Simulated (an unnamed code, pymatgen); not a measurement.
**Powder patterns of GaSnAs2 with pymatgen**

Aim: the powder lines of GaSnAs2, from the structure by a short script. A made-up structure: cell and coordinates come from a PBE relaxation of a made-up starting structure.

Library: pymatgen 2026.9.24; kinematic powder X-ray diffraction, neutral independent atoms without anomalous dispersion, Lorentz-polarisation factor of an unpolarised beam without monochromator. For the neutron runs: kinematic powder neutron diffraction, constant wavelength, bound coherent scattering lengths of natural elements, Lorentz factor 1/(sin² θ cos θ), nuclear scattering alone.

## Run 1: Ag Kα (mean) X-rays, λ = 0.560885 Å

sample.cif:

```cif
data_sample
_cell_length_a 6.15336
_cell_length_b 6.15336
_cell_length_c 12.02024
_cell_angle_alpha 90.0000
_cell_angle_beta 90.0000
_cell_angle_gamma 90.0000
_space_group_name_H-M_alt 'I-42d'
_space_group_IT_number 122
loop_
_space_group_symop_operation_xyz
  'x,y,z'
  'y,-x,-z'
  '-x,-y,z'
  '-y,x,-z'
  'x,-y+1/2,-z+1/4'
  'y,x+1/2,z+1/4'
  '-x,y+1/2,-z+1/4'
  '-y,-x+1/2,z+1/4'
  'x+1/2,y+1/2,z+1/2'
  'y+1/2,-x+1/2,-z+1/2'
  '-x+1/2,-y+1/2,z+1/2'
  '-y+1/2,x+1/2,-z+1/2'
  'x+1/2,-y,-z+3/4'
  'y+1/2,x,z+3/4'
  '-x+1/2,y,-z+3/4'
  '-y+1/2,-x,z+3/4'
loop_
_atom_site_label
_atom_site_type_symbol
_atom_site_fract_x
_atom_site_fract_y
_atom_site_fract_z
_atom_site_occupancy
  Sn1 Sn 0.500000 0.000000 0.250000 1
  As1 As 0.250000 0.71582 0.37500 1
  Ga1 Ga 0.000000 0.500000 0.250000 1
```

Contents of run.py:

```python
from pymatgen.analysis.diffraction.xrd import ATOMIC_SCATTERING_PARAMS, XRDCalculator
from pymatgen.io.cif import CifParser

# the library's third Sn coefficient (2.118) makes f(Sn) 14 % too large; refitted to Waasmaier-Kirfel values
ATOMIC_SCATTERING_PARAMS["Sn"][2][0] = 2.78
s = CifParser("sample.cif", occupancy_tolerance=1.01).parse_structures(primitive=False)[0]
print(s.composition.formula, "|", len(s), "sites | density %.3f g/cm^3" % s.density)
calc = XRDCalculator(wavelength="AgKa")
pat = calc.get_pattern(s, two_theta_range=(0, 16))
print("two_theta,d_spacing,intensity,reflections")
for tt, d, i, hkls in zip(pat.x, pat.d_hkls, pat.y, pat.hkls):
    if i < 2:
        continue
    print(f"{tt:.3f},{d:.4f},{i:.2f}," + " ".join("(" + " ".join(map(str, h["hkl"])) + ")x%d" % h["multiplicity"] for h in hkls))
```

```console
$ python run.py
```

```text
Ga4 Sn4 As8 | 16 sites | density 4.937 g/cm^3
two_theta,d_spacing,intensity,reflections
9.128,3.5244,100.00,(1 1 2)x8
9.582,3.3577,3.50,(1 0 3)x8
12.002,2.6825,5.73,(2 1 1)x16
14.813,2.1755,26.86,(2 2 0)x4
14.991,2.1498,54.22,(2 0 4)x8
15.946,2.0219,2.44,(3 0 1)x8
```

Run time: 1.6 s on 4 threads of Arm Neoverse V1, on a shared host, peak memory 0.18 GiB.

6 lines are printed; the strongest is 112 at 9.13° (d = 3.524 Å).

## Run 2: Ag Kα (mean) X-rays, λ = 0.560885 Å

Changes to sample.cif:

```diff
@@ -37 +37,2 @@
-  Ga1 Ga 0.000000 0.500000 0.250000 1
+  Ga1 Ga 0.000000 0.500000 0.250000 0.95
+  Cr1 Cr 0.000000 0.500000 0.250000 0.05
```

```console
$ python run.py
```

```text
Cr0.2 Ga3.8 Sn4 As8 | 16 sites | density 4.924 g/cm^3
two_theta,d_spacing,intensity,reflections
9.128,3.5244,100.00,(1 1 2)x8
9.582,3.3577,3.61,(1 0 3)x8
12.002,2.6825,5.88,(2 1 1)x16
14.813,2.1755,26.86,(2 2 0)x4
14.991,2.1498,54.21,(2 0 4)x8
15.946,2.0219,2.50,(3 0 1)x8
```

Time and hardware: 1.7 s on 4 threads of Arm Neoverse V1, with other jobs on the host, peak memory 0.18 GiB.

6 lines are printed; the strongest is 112 at 9.13° (d = 3.524 Å), with Cr in place of Ga, at the fixed cell, x = 0.05.

## Run 3: Ag Kα (mean) X-rays, λ = 0.560885 Å

Changes to sample.cif:

```diff
@@ -37,2 +37,2 @@
-  Ga1 Ga 0.000000 0.500000 0.250000 0.95
-  Cr1 Cr 0.000000 0.500000 0.250000 0.05
+  Ga1 Ga 0.000000 0.500000 0.250000 0.8
+  Cr1 Cr 0.000000 0.500000 0.250000 0.2
```

```console
$ python run.py
```

```text
Cr0.8 Ga3.2 Sn4 As8 | 16 sites | density 4.885 g/cm^3
two_theta,d_spacing,intensity,reflections
9.128,3.5244,100.00,(1 1 2)x8
9.582,3.3577,3.98,(1 0 3)x8
12.002,2.6825,6.34,(2 1 1)x16
14.813,2.1755,26.83,(2 2 0)x4
14.991,2.1498,54.18,(2 0 4)x8
15.946,2.0219,2.69,(3 0 1)x8
```

It took 1.6 s on 4 threads of Arm Neoverse V1, on a shared host, peak memory 0.18 GiB.

6 lines are printed; the strongest is 112 at 9.13° (d = 3.524 Å), with Cr in place of Ga, at the fixed cell, x = 0.2.

## Run 4: Ag Kα (mean) X-rays, λ = 0.560885 Å

Changes to sample.cif:

```diff
@@ -37,2 +37,2 @@
-  Ga1 Ga 0.000000 0.500000 0.250000 0.8
-  Cr1 Cr 0.000000 0.500000 0.250000 0.2
+  Ga1 Ga 0.000000 0.500000 0.250000 0.6
+  Cr1 Cr 0.000000 0.500000 0.250000 0.4
```

```console
$ python run.py
```

```text
Cr1.6 Ga2.4 Sn4 As8 | 16 sites | density 4.833 g/cm^3
two_theta,d_spacing,intensity,reflections
5.870,5.4774,2.01,(1 0 1)x8
9.128,3.5244,100.00,(1 1 2)x8
9.582,3.3577,4.50,(1 0 3)x8
12.002,2.6825,7.00,(2 1 1)x16
14.813,2.1755,26.80,(2 2 0)x4
14.991,2.1498,54.13,(2 0 4)x8
15.946,2.0219,2.96,(3 0 1)x8
```

Run time: 1.7 s on 4 threads of Arm Neoverse V1, with other jobs on the host, peak memory 0.18 GiB.

7 lines are printed; the strongest is 112 at 9.13° (d = 3.524 Å), with Cr in place of Ga, at the fixed cell, x = 0.4.

## Run 5: neutrons of λ = 1.225 Å

Changes to sample.cif:

```diff
@@ -37,2 +37 @@
-  Ga1 Ga 0.000000 0.500000 0.250000 0.6
-  Cr1 Cr 0.000000 0.500000 0.250000 0.4
+  Ga1 Ga 0.000000 0.500000 0.250000 1
```

Contents of run.py:

```python
from pymatgen.analysis.diffraction.neutron import NDCalculator
from pymatgen.io.cif import CifParser

s = CifParser("sample.cif", occupancy_tolerance=1.01).parse_structures(primitive=False)[0]
print(s.composition.formula, "|", len(s), "sites | density %.3f g/cm^3" % s.density)
calc = NDCalculator(wavelength=1.225)
pat = calc.get_pattern(s, two_theta_range=(2, 40))
print("2theta      d       I   hkl x multiplicity")
for tt, d, i, hkls in zip(pat.x, pat.d_hkls, pat.y, pat.hkls):
    if i >= 0.5:
        print("%7.3f %7.4f %7.2f  " % (tt, d, i) + " ".join("(" + " ".join(map(str, h["hkl"])) + ")x%d" % h["multiplicity"] for h in hkls))
```

```console
$ python run.py
```

```text
Ga4 Sn4 As8 | 16 sites | density 4.937 g/cm^3
2theta      d       I   hkl x multiplicity
 12.841  5.4774    3.19  (1 0 1)x8
 20.016  3.5244  100.00  (1 1 2)x8
 26.398  2.6825    2.67  (2 1 1)x16
 31.330  2.2684    2.96  (2 1 3)x16
 32.704  2.1755   36.48  (2 2 0)x4
 33.107  2.1498   74.70  (2 0 4)x8
 35.268  2.0219    1.00  (3 0 1)x8
 38.642  1.8513   52.84  (3 1 2)x16
 39.202  1.8258    1.78  (3 0 3)x8
 39.338  1.8197   27.88  (1 1 6)x8
 39.548  1.8105    1.93  (2 1 5)x16
```

It took 1.7 s on 4 threads of Arm Neoverse V1, with other jobs on the host, peak memory 0.18 GiB.

11 lines are printed; the strongest is 112 at 20.02° (d = 3.524 Å).

**Reading.** The cell of run 1 is tetragonal, I-42d. All indices obey h+k+l=2n, so the lattice is body-centred (I). Further conditions: hhl: 2h+l=4n (conditions on zones mark glide planes, those on rows screw axes). Absences alone leave I4_1md and I-42d; intensities must choose among them. The listed lines don't settle it: they also obey conditions that the true group lacks (for one, hk0: k=2n), since the lines that break them are weak, overlapped or out of range. Groups such as I4_1/amd and I4_1/a, each with conditions of its own, can't be excluded from this list.

[Logs are printed without paths, hosts, clocks, repeated set-up lines and the standing remarks that a program may print on its own settings, such as how far it seeks lower states.]

[A formula made up here can match a known compound.]
